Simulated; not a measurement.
## Straining K2CdSe2O6 (R-3m): density functionals against G0W0

Wanted: gap changes of K2CdSe2O6 (R-3m) under several strains (per length; ions relaxed at each).

Main program and level: unnamed code; a semilocal functional, HSE06 and G0W0, plane waves, PAW.

**1. The structure**

Symmetry: R-3m, No. 166, trigonal system. Conventional cell: a = 5.698 Å, b = 5.698 Å, c = 18.949 Å, α = 90.00°, β = 90.00°, γ = 120.00°. K has 9 O at 2.82 to 3.05 Å nearest. Cd has 6 O at 2.32 Å nearest. Nearest to Se lie 3 O at 1.69 Å. Nearest to O lie 1 Se at 1.69 Å and 1 Cd at 2.32 Å and 3 K at 2.82 to 3.05 Å. Farther neighbours and most contacts between anions are not listed.

The start is a cell from the Crystallography Open Database.

**2. Unstrained: relaxing the ions**

A relaxation at this level of theory: leftover forces would pass straight into the levels.

This step: DFT, PBE, plane waves, PAW; PAW set soft_1.

Input file input.yaml:

```yaml
crystal:
  lattice:
    - [2.84875, 1.6447265794, 6.3162]
    - [-2.84875, 1.6447265794, 6.3162]
    - [0.0, -3.2894531587, 6.3162]
  atoms:
    - { symbol: K, position: [0.8039266667, 0.8039266667, 0.8039266667] }
    - { symbol: K, position: [0.1960733333, 0.1960733333, 0.1960733333] }
    - { symbol: Cd, position: [0.0, 0.0, 0.0] }
    - { symbol: Se, position: [0.6239666667, 0.6239666667, 0.6239666667] }
    - { symbol: Se, position: [0.3760333333, 0.3760333333, 0.3760333333] }
    - { symbol: O, position: [0.74196, 0.27626, 0.74196] }
    - { symbol: O, position: [0.74196, 0.74196, 0.27626] }
    - { symbol: O, position: [0.27626, 0.74196, 0.74196] }
    - { symbol: O, position: [0.25804, 0.72374, 0.25804] }
    - { symbol: O, position: [0.72374, 0.25804, 0.25804] }
    - { symbol: O, position: [0.25804, 0.25804, 0.72374] }
kpoints:
  mp_grid: { grid: [4, 4, 4] }
hamiltonian:
  xc: pbe
  pseudopotentials: { kind: paw, paw: { folder: soft_1 } }
scf:
  occupations: { method: fermi_dirac, width: 0.02 }
relax:
  f_tol: 0.02
  max_steps: 60
```

The run is started by

```sh
$ dft run input.yaml --threads 2 --pin off --max-ram 92160MiB --backend cuda --events-out ev --progress --plain --runs-dir out --devices 1 --max-vram 13GiB
```

Numbers of over 12 decimals in the logs are rounded to 6 here.

The log of the run:

```text
GPUs: using 1 of 1 available (devices: 1).
Engine: dft, x86_64-unknown-linux-gnu
Pseudopotentials: kind: paw
Pseudopotential: K, paw, valence charge 9, recommended cutoff 420 eV (normal), soft_1/K.paw
Pseudopotential: Cd, paw, valence charge 20, recommended cutoff 420 eV (normal), soft_1/Cd.paw
Pseudopotential: Se, paw, valence charge 16, recommended cutoff 420 eV (normal), soft_1/Se.paw
Pseudopotential: O, paw, valence charge 6, recommended cutoff 420 eV (normal), soft_1/O.paw
Functional definition: PBE
  parameter kappa = 0.804
  parameter beta = 0.066725
  exchange = pbe_x(kappa = kappa, mu = beta*pi^2/3)
  correlation = pbe_c(beta = beta)
device memory: the entry about to start is reckoned to put 3.1 GiB on a device that reports 45.8 GiB free (of which the cap on the GPU budget leaves the run 13.0 GiB)
GPU FFT provider: cuFFT
GPU libraries: cuBLAS 13.8.2, cuFFT 12.4.0, cuSOLVER 12.3.4
Crystal: 11 atoms, lattice volume = 177.564 Å³
Basis set: ecut = 420 eV, 3465 PW (Γ), exchange–correlation on 96×96×96 points (8 copies of the dense FFT grid, shifted against one another)
Bands: 64, of which v1, the nominal top of the filled ones, is band 53 counted from 1 (52 counted from 0)
Symmetry: 12 space group operations
Space group: R-3m (ITA 166), of the structure as read, at distance tolerance 5.6e-5 Å
k-points: 13 of 64
Non-local potential: K, projectors of the file, l = 0: 3, l = 1: 2, l = 2: 2
Non-local potential: Cd, projectors of the file, l = 0: 3, l = 1: 2, l = 2: 2, l = 3: 1
Non-local potential: Se, projectors of the file, l = 0: 2, l = 1: 2, l = 2: 3, l = 3: 1
Non-local potential: O, projectors of the file, l = 0: 2, l = 1: 2, l = 2: 1
PAW form: soft (Blöchl's): semilocal exchange-correlation on the pseudo side does not see the compensation charge
PAW one-centre angular grid: K, 110 points (default); XC on 64 Gauss nodes
PAW one-centre angular grid: Cd, 590 points (default); XC on 64 Gauss nodes
PAW one-centre angular grid: Se, 590 points (default); XC on 64 Gauss nodes
PAW one-centre angular grid: O, 110 points (default); XC on 64 Gauss nodes
Initial density: superposition of atomic densities (chi_scale 0.1, normalization cell, long waves kept (reshape's long-wave potential 0.05 eV rms))
Initial wavefunctions: pseudopotential atomic-orbital guess
GPU buffer pool allocated for 110592 grid points (all kernels)
GPU transforms: local potential and band sums: pruned to the plane-wave sphere, on 48×48×48
Functional: x = pbe(κ = 0.804, μ = 0.219515), c = pbe(β = 0.066725)
SCF iter   1: F=—  HF=-25681.162178 eV  |F-HF|=—  |Δ(HF+E_count)|=         —  Δρ=8.84e-2  dr2=2.53e1  ethr=3.10e-3  ⟨swp⟩=7.7  Hψ=3410  notcnv=0  defer=6
[...]
SCF iter   8: F=-25671.944000 eV  HF=-25671.943996 eV  |F-HF|=3.62e-6  |Δ(HF+E_count)|=   5.33e-5  Δρ=5.63e-5  dr2=6.32e-6  ethr=9.43e-9  ⟨swp⟩=3.0  Hψ=3653  notcnv=0
SCF 1 converged in 8 iterations: F = -25671.944000 eV  dr2 = 6.32e-6
[...]
relax step   1: F+E_penalty+E_count = -25671.94399999 eV  Δ(F+E_penalty+E_count) = +0.000e0 eV  max|allowed force component| = 1.364e0 eV/Å  Δτ_max = 0.0000 Å  (8 SCF iters, dr2 threshold 1.00e-5 eV, accepted)
[...]
relax step   2: F+E_penalty+E_count = -25672.01733220 eV  Δ(F+E_penalty+E_count) = -7.333e-2 eV  max|allowed force component| = 5.731e-1 eV/Å  Δτ_max = 0.0544 Å  (5 SCF iters, dr2 threshold 1.00e-4 eV, accepted)
[...]
relax step   4: F+E_penalty+E_count = -25672.04038739 eV  Δ(F+E_penalty+E_count) = -1.330e-3 eV  max|allowed force component| = 6.919e-3 eV/Å  Δτ_max = 0.0110 Å  (6 SCF iters, accepted)
SCF converged after 6 iterations
Free energy (F): -25672.040387 eV
Harris-Foulkes:  -25672.040387 eV  (|F-HF|=3.21e-8)
Internal energy: -25672.040387 eV  (E = F + TS)
E sigma→0 (E₀):  -25672.040387 eV
Fermi energy:    7.495160 eV
--- Per-component energies (eV) ---
  E_band       = -1597.291703
  E_kinetic    = 2182.413150
  E_local      = -13562.418231  (includes V_loc(G=0)·N_el)
  E_nonlocal   = -242.188728
  E_hartree    = 6266.618683
  E_xc         = -1027.442252
  E_vxc        = -1256.103691  (∫ρ·V_xc dr)
  E_paw        = -10900.208244  (= ΣΔE_a)
  E_vpaw       = -1252.241419  (= ΣTr[D̂ρ^β])
  E_aug_tail   = 0.004192  (compensation charges beyond the density's cutoff)
  E_ewald      = -8388.818958
  E_smearing   = -0.000000  (= −TS)
  E_closure    = 0.000000  (closes the sum)
  Σ components = -25672.040387   (vs F -25672.040387, Δ=0.00e0)
--- Forces (eV/Å), atoms counted from 1 ---
  atom   1  K      0.00000000    -0.00000000    -0.00354417
  atom   2  K      0.00000000     0.00000000     0.00354417
  atom   3  Cd     0.00000000     0.00000000    -0.00000000
  atom   4  Se     0.00000000     0.00000000     0.00691898
  atom   5  Se    -0.00000000    -0.00000000    -0.00691898
  atom   6  O      0.00190795    -0.00110155     0.00188835
  atom   7  O      0.00000000     0.00220311     0.00188835
  atom   8  O     -0.00190795    -0.00110155     0.00188835
  atom   9  O     -0.00190795     0.00110155    -0.00188835
  atom  10  O      0.00190795     0.00110155    -0.00188835
  atom  11  O      0.00000000    -0.00220311    -0.00188835
  max |Σ_I F_I| component: 1.30e-18 eV/Å
--- Relaxed structure (4 steps of the walk, 4 accepted, 0 SCFs on fresh bases) ---
  F+E_penalty+E_count = -25672.04038739 eV   max|allowed force component| = 6.919e-3 eV/Å
  atoms:
    - { symbol: K, position: [0.802837, 0.802837, 0.802837] }
    - { symbol: K, position: [0.197163, 0.197163, 0.197163] }
    - { symbol: Cd, position: [0, -1.8657187965312007e-19, 0] }
    - { symbol: Se, position: [0.622980, 0.622980, 0.622980] }
    - { symbol: Se, position: [0.377020, 0.377020, 0.377020] }
    - { symbol: O, position: [0.742219, 0.269621, 0.742219] }
    - { symbol: O, position: [0.742219, 0.742219, 0.269621] }
    - { symbol: O, position: [0.269621, 0.742219, 0.742219] }
    - { symbol: O, position: [0.257781, 0.730379, 0.257781] }
    - { symbol: O, position: [0.730379, 0.257781, 0.257781] }
    - { symbol: O, position: [0.257781, 0.257781, 0.730379] }
```

The job ended after 14 s (1 × NVIDIA H100 80GB HBM3 (shared by 6 runs) with 2 threads of AMD EPYC 7R13 (Zen 3), shared host; peak memory 0.98 GiB).

The steps of the relaxation:

| step | energy less that of the first step (eV) | largest force component (eV/Å) |
| --- | --- | --- |
| 1 | 0.0000 | 1.3645 |
| 2 | -0.0733 | 0.5731 |
| 3 | -0.0951 | 0.0755 |
| 4 | -0.0964 | 0.0069 |

The run keeps the 12 symmetry operations that it works with, so distortions that break them were not tested.

The atoms that moved most (Å):

| atom | dx | dy | dz | length |
| --- | --- | --- | --- | --- |
| O7 | 0.000 | 0.023 | -0.039 | 0.045 |
| O6 | 0.020 | -0.011 | -0.039 | 0.045 |
| O8 | -0.020 | -0.011 | -0.039 | 0.045 |
| O9 | -0.020 | 0.011 | 0.039 | 0.045 |
| O10 | 0.020 | 0.011 | 0.039 | 0.045 |
| O11 | 0.000 | -0.023 | 0.039 | 0.045 |
| K1 | 0.000 | 0.000 | -0.021 | 0.021 |
| K2 | 0.000 | 0.000 | 0.021 | 0.021 |

**3. Unstrained: relaxing the ions**

Input file input.yaml:

```yaml
crystal:
  lattice:
    - [2.84875, 1.6447265794, 6.3162]
    - [-2.84875, 1.6447265794, 6.3162]
    - [0.0, -3.2894531587, 6.3162]
  atoms:
    - { symbol: K, position: [0.8028368916, 0.8028368916, 0.8028368916] }
    - { symbol: K, position: [0.1971631084, 0.1971631084, 0.1971631084] }
    - { symbol: Cd, position: [0.0, 0.0, 0.0] }
    - { symbol: Se, position: [0.6229802507, 0.6229802507, 0.6229802507] }
    - { symbol: Se, position: [0.3770197493, 0.3770197493, 0.3770197493] }
    - { symbol: O, position: [0.7422192338, 0.269620956, 0.7422192338] }
    - { symbol: O, position: [0.7422192338, 0.7422192338, 0.269620956] }
    - { symbol: O, position: [0.269620956, 0.7422192338, 0.7422192338] }
    - { symbol: O, position: [0.2577807662, 0.730379044, 0.2577807662] }
    - { symbol: O, position: [0.730379044, 0.2577807662, 0.2577807662] }
    - { symbol: O, position: [0.2577807662, 0.2577807662, 0.730379044] }
kpoints:
  mp_grid: { grid: [4, 4, 4] }
hamiltonian:
  xc: pbe
  pseudopotentials: { kind: paw, paw: { folder: soft_1 } }
scf:
  occupations: { method: fermi_dirac, width: 0.02 }
relax:
  f_tol: 0.01
```

The log of the run:

```text
GPUs: using 1 of 1 available (devices: 1).
[...]
GPU FFT provider: cuFFT
GPU libraries: cuBLAS 13.8.2, cuFFT 12.4.0, cuSOLVER 12.3.4
Crystal: 11 atoms, lattice volume = 177.564 Å³
Basis set: ecut = 420 eV, 3465 PW (Γ), exchange–correlation on 96×96×96 points (8 copies of the dense FFT grid, shifted against one another)
Bands: 64, of which v1, the nominal top of the filled ones, is band 53 counted from 1 (52 counted from 0)
Symmetry: 12 space group operations
[...]
k-points: 13 of 64
[...]
GPU buffer pool allocated for 110592 grid points (all kernels)
[...]
SCF iter   1: F=—  HF=-25681.380081 eV  |F-HF|=—  |Δ(HF+E_count)|=         —  Δρ=8.85e-2  dr2=2.56e1  ethr=3.10e-3  ⟨swp⟩=7.4  Hψ=3347  notcnv=0  defer=11
[...]
SCF iter   9: F=-25672.040387 eV  HF=-25672.040387 eV  |F-HF|=2.45e-7  |Δ(HF+E_count)|=   3.94e-6  Δρ=1.36e-5  dr2=3.98e-7  ethr=2.36e-9  ⟨swp⟩=4.1  Hψ=2913  notcnv=0
SCF 1 converged in 9 iterations: F = -25672.040387 eV  dr2 = 3.98e-7
[...]
relax step   1: F+E_penalty+E_count = -25672.04038727 eV  Δ(F+E_penalty+E_count) = +0.000e0 eV  max|allowed force component| = 6.616e-3 eV/Å  Δτ_max = 0.0000 Å  (9 SCF iters, dr2 threshold 2.50e-6 eV, accepted)
[...]
GPU FFT provider: cuFFT
GPU libraries: cuBLAS 13.8.2, cuFFT 12.4.0, cuSOLVER 12.3.4
[...]
GPU buffer pool allocated for 110592 grid points (all kernels)
[...]
SCF 2 converged in 3 iterations: F = -25672.040387 eV  dr2 = 6.83e-8
relax step   2: F+E_penalty+E_count = -25672.04038738 eV  Δ(F+E_penalty+E_count) = -1.148e-7 eV  max|allowed force component| = 6.720e-3 eV/Å  Δτ_max = 0.0000 Å  (3 SCF iters, accepted)
SCF converged after 3 iterations
Free energy (F): -25672.040387 eV
[...]
Internal energy: -25672.040387 eV  (E = F + TS)
E sigma→0 (E₀):  -25672.040387 eV
Fermi energy:    7.495126 eV
[...]
--- Forces (eV/Å), atoms counted from 1 ---
  atom   1  K     -0.00000000    -0.00000000    -0.00346668
  atom   2  K     -0.00000000     0.00000000     0.00346668
  atom   3  Cd    -0.00000000     0.00000000     0.00000000
  atom   4  Se     0.00000000     0.00000000     0.00672020
  atom   5  Se     0.00000000    -0.00000000    -0.00672020
  atom   6  O      0.00185389    -0.00107034     0.00195065
  atom   7  O      0.00000000     0.00214068     0.00195065
  atom   8  O     -0.00185389    -0.00107034     0.00195065
  atom   9  O     -0.00185389     0.00107034    -0.00195065
  atom  10  O      0.00185389     0.00107034    -0.00195065
  atom  11  O      0.00000000    -0.00214068    -0.00195065
  max |Σ_I F_I| component: 6.07e-18 eV/Å
--- Relaxed structure (2 steps of the walk, 2 accepted, 0 SCFs on fresh bases) ---
  F+E_penalty+E_count = -25672.04038738 eV   max|allowed force component| = 6.720e-3 eV/Å
  atoms:
    - { symbol: K, position: [0.802837, 0.802837, 0.8028368916] }
    - { symbol: K, position: [0.197163, 0.197163, 0.197163] }
    - { symbol: Cd, position: [0.0, 0.0, 0.0] }
    - { symbol: Se, position: [0.6229802507, 0.6229802507, 0.6229802507] }
    - { symbol: Se, position: [0.377020, 0.377020, 0.3770197493] }
    - { symbol: O, position: [0.742219, 0.269621, 0.7422192338] }
    - { symbol: O, position: [0.742219, 0.742219, 0.269621] }
    - { symbol: O, position: [0.269621, 0.742219, 0.7422192338] }
    - { symbol: O, position: [0.2577807662, 0.730379044, 0.2577807662] }
    - { symbol: O, position: [0.730379044, 0.2577807662, 0.2577807662] }
    - { symbol: O, position: [0.257781, 0.257781, 0.730379044] }
```

Wall time 6.5 s (1 × NVIDIA H100 80GB HBM3 (shared by 6 runs) with 2 threads); peak memory 0.96 GiB.

No atom moved by 0.005 Å in the relaxation.

**4. Unstrained: PBE**

input.yaml, as its differences from that of step 3:

```diff
@@ -18,3 +18,15 @@
 kpoints:
-  mp_grid: { grid: [4, 4, 4] }
+  mp_grid: { grid: [6, 6, 6] }
+  band_path:
+    path:
+      - [0.0, 0.0, 0.0]
+      - [0.5, 0.5, 0.5]
+      - [0.78812855, 0.21187145, 0.5]
+      - [0.5, -0.21187145, 0.21187145]
+      - [0.5, 0.0, 0.0]
+      - [0.35593573, -0.35593573, 0.0]
+      - [0.64406427, 0.0, 0.35593573]
+      - [0.5, 0.0, 0.5]
+      - [0.5, -0.148310015, 0.148310015]
+    npoints: 1
 hamiltonian:
@@ -24,3 +36,10 @@
   occupations: { method: fermi_dirac, width: 0.02 }
-relax:
-  f_tol: 0.01
+  n_extra_bands: 7
+output:
+  eigenvalues: true
+  forces: true
+  stress: true
+  write_density: true
+  write_potential: true
+  elf: true
+  volumetric_format: npy
```

The log of the run:

```text
[...]
GPUs: using 1 of 1 available (devices: 1).
[...]
GPU FFT provider: cuFFT
GPU libraries: cuBLAS 13.8.2, cuFFT 12.4.0, cuSOLVER 12.3.4
Crystal: 11 atoms, lattice volume = 177.564 Å³
Basis set: ecut = 420 eV, 3465 PW (Γ), exchange–correlation on 96×96×96 points (8 copies of the dense FFT grid, shifted against one another)
Bands: 60, of which v1, the nominal top of the filled ones, is band 53 counted from 1 (52 counted from 0)
Symmetry: 12 space group operations
[...]
k-points: 32 of 216
[...]
GPU buffer pool allocated for 110592 grid points (all kernels)
[...]
SCF iter   1: F=—  HF=-25681.380380 eV  |F-HF|=—  |Δ(HF+E_count)|=         —  Δρ=8.85e-2  dr2=2.56e1  ethr=3.10e-3  ⟨swp⟩=8.3  Hψ=8161  notcnv=0
[...]
SCF iter  10: F=-25672.040650 eV  HF=-25672.040650 eV  |F-HF|=8.32e-8  |Δ(HF+E_count)|=   7.68e-7  Δρ=6.35e-6  dr2=9.71e-8  ethr=9.43e-11  ⟨swp⟩=16.8  Hψ=17336  notcnv=0
SCF 1 converged in 10 iterations: F = -25672.040650 eV  dr2 = 9.71e-8
[...]
NSCF: frozen V_eff on 9 k-points
SCF converged after 10 iterations
Free energy (F): -25672.040650 eV
[...]
Internal energy: -25672.040650 eV  (E = F + TS)
E sigma→0 (E₀):  -25672.040650 eV
Fermi energy:    7.509119 eV
[...]
--- Forces (eV/Å), atoms counted from 1 ---
  atom   1  K     -0.00000000    -0.00000000    -0.00343728
  atom   2  K      0.00000000     0.00000000     0.00343728
  atom   3  Cd    -0.00000000    -0.00000000     0.00000000
  atom   4  Se    -0.00000000     0.00000000     0.00690873
  atom   5  Se     0.00000000    -0.00000000    -0.00690873
  atom   6  O      0.00209627    -0.00121028     0.00192849
  atom   7  O      0.00000000     0.00242056     0.00192849
  atom   8  O     -0.00209627    -0.00121028     0.00192849
  atom   9  O     -0.00209627     0.00121028    -0.00192849
  atom  10  O      0.00209627     0.00121028    -0.00192849
  atom  11  O      0.00000000    -0.00242056    -0.00192849
  max |Σ_I F_I| component: 3.90e-18 eV/Å
--- Stress (GPa, compression-positive) ---
        2.730663       0.000000       0.000000
        0.000000       2.730663      -0.000000
        0.000000      -0.000000       2.213013
  P = ⅓ Tr σ = 2.5581 GPa (25.581 kbar)
--- Band table (eV; the first three rows and the last of 32) ---
  k-point 0: bands = [... 49 lower, 5.1587, 5.2892, 5.2892, 5.3217, 9.4019, 10.0719, 10.0719, 10.7414, ... 3 higher]
  k-point 1: bands = [... 49 lower, 5.0775, 5.1853, 5.2948, 5.3494, 9.6615, 10.0755, 10.1194, 11.0514, ... 3 higher]
  k-point 2: bands = [... 49 lower, 4.9655, 5.0052, 5.2880, 5.4718, 9.8886, 10.1189, 10.6779, 11.5023, ... 3 higher]
  k-point 31: bands = [... 49 lower, 5.1762, 5.2097, 5.2436, 5.2667, 9.7580, 10.1745, 10.2503, 10.2503, ... 3 higher]
```

It took 8.1 s on 1 × NVIDIA H100 80GB HBM3 (shared by 6 runs) with 2 threads; peak memory 1.1 GiB.

The column dr2 measures how far the density is from self-consistency, as an energy; F and HF (Harris–Foulkes) agree once it is small.

This step gave:

```
pressure             : 2.558 GPa
gap                  : 3.849 eV
valence top at       : k = (0.500, -0.148, 0.148)
conduction bottom at : Γ
least direct gap     : 4.080 eV
```

The gap is indirect, with the least direct gap 0.23 eV higher.

**5. Unstrained: G0W0**

Now the one-shot GW correction: screening in the RPA, then the self-energy of the levels asked for. This step takes PAW set soft_1 files.

This step: G0W0 on PBE, plane waves, PAW; PAW set soft_1.

input.yaml, the sections that differ from step 4:

```yaml
kpoints:
  mp_grid: { grid: [4, 4, 4] }
scf:
  occupations: { method: fixed }
gw:
  n_empty_bands: 667
  ecut_chi: 140
  qp_bands: [v3, c3]
  qp_kpoints: band_edges
  screening: { model: contour_deformation }
# crystal, hamiltonian: as in step 4
# output: removed
```

The log of the run:

```text
GPUs: using 1 of 1 available (devices: 1).
[...]
GPU FFT provider: cuFFT
GPU libraries: cuBLAS 13.8.2, cuFFT 12.4.0, cuSOLVER 12.3.4
Crystal: 11 atoms, lattice volume = 177.564 Å³
Basis set: ecut = 420 eV, 3465 PW (Γ)
Bands: 64, of which v1, the nominal top of the filled ones, is band 53 counted from 1 (52 counted from 0)
Symmetry: 12 space group operations
[...]
k-points: 13 of 64
[...]
GPU buffer pool allocated for 110592 grid points (all kernels)
[...]
SCF iter   1: F=—  HF=-25681.381425 eV  |F-HF|=—  |Δ(HF+E_count)|=         —  Δρ=8.85e-2  dr2=2.56e1  ethr=3.10e-3  ⟨swp⟩=5.0  Hψ=2677  notcnv=0  defer=98
[...]
SCF iter  11: F=-25672.040698 eV  HF=-25672.040698 eV  |F-HF|=5.58e-9  |Δ(HF+E_count)|=   8.08e-8  Δρ=1.83e-6  dr2=6.30e-9  ethr=9.43e-11  ⟨swp⟩=12.6  Hψ=3729  notcnv=0
SCF 1 converged in 11 iterations: F = -25672.040698 eV  dr2 = 6.30e-9
[...]
0    51      5.2893   -27.8917     4.3034   -22.6307  0.7568     4.3181     4.3318  root
     0    52      5.2893   -27.8917     4.3034   -22.6307  0.7568     4.3181     4.3318  root
     0    53      5.3218   -26.3844     4.7065   -20.6928  0.7432     4.3208     4.3369  root
     0    54      9.4019   -10.0981    -4.0382   -15.0366  0.8308    10.3086    10.3021  root
     0    55     10.0720   -10.7208    -3.3425   -15.1719  0.8093    11.1920    11.1805  root
     0    56     10.0720   -10.7208    -3.3425   -15.1719  0.8093    11.1920    11.1805  root
     1    51      5.0778   -26.1524     4.6643   -20.4762  0.7437     4.0482     4.0659  root
     1    52      5.2915   -27.6142     4.3650   -22.2906  0.7545     4.3191     4.3330  root
[...]
12    53      5.2669   -26.2896     4.7162   -20.5773  0.7430     4.2542     4.2708  root
    12    54      9.7580   -11.0465    -4.1823   -16.2923  0.8226    10.8314    10.8214  root
    12    55     10.1746   -10.3475    -3.7720   -15.1919  0.8248    11.2571    11.2470  root
    12    56     10.2503   -11.0975    -3.3985   -15.6444  0.8051    11.4116    11.3987  root
[key lines of the parts left out:]
SCF converged after 11 iterations
Free energy (F): -25672.040698 eV
Fermi energy:    5.527166 eV
```

Run time: 72 s. Hardware: 1 × NVIDIA H100 80GB HBM3 (shared by 6 runs) with 2 threads; peak memory 2.8 GiB.

This step gave:

```yaml
bands_summed: 720
rpa_eps_infinity_on_this_mesh_eigenvalues: 2.591, 3.305, 3.305
plane_waves_in_the_screening_matrix: 673
q_points_in_the_mesh: 64
g0w0_gap_on_the_mesh: 5.798 eV
k_of_the_valence_top: 0, 0, -0.5
k_of_the_conduction_bottom: 0, 0, 0
starting_gap_on_the_mesh: 3.875 eV
z_at_the_valence_top: 0.7637
z_at_the_conduction_bottom: 0.8308
least_direct_g0w0_gap_on_the_computed_points: 5.965 eV
```

The gap on the mesh goes from 3.87 eV to 5.80 eV, a correction of +1.92 eV. Between the two edge states, bare exchange in place of the xc potential would open the gap by 9.46 eV, and correlation takes back 7.54 eV. The start differs from the 3.85 eV found before because this mesh misses an edge.

(Part 1 of 5 ends here.)

[Paths, hosts, dates, memory and timing lines, banners, echoed tables and standing remarks are left out of the program output.]

[Logs are printed without paths, hosts, clocks, repeated set-up lines and the standing remarks that a program may print on its own settings, such as how far it seeks lower states.]

[Runs of the session that timed out or met a known fault of the program may be left out.]

[Cells called generated may have been cut or substituted from an entry of the Crystallography Open Database or the Materials Project.]

[Hosts, paths, dates, database ids (printed as entryN), source tags and the programs' standing remarks are cut or masked in the printed files.]
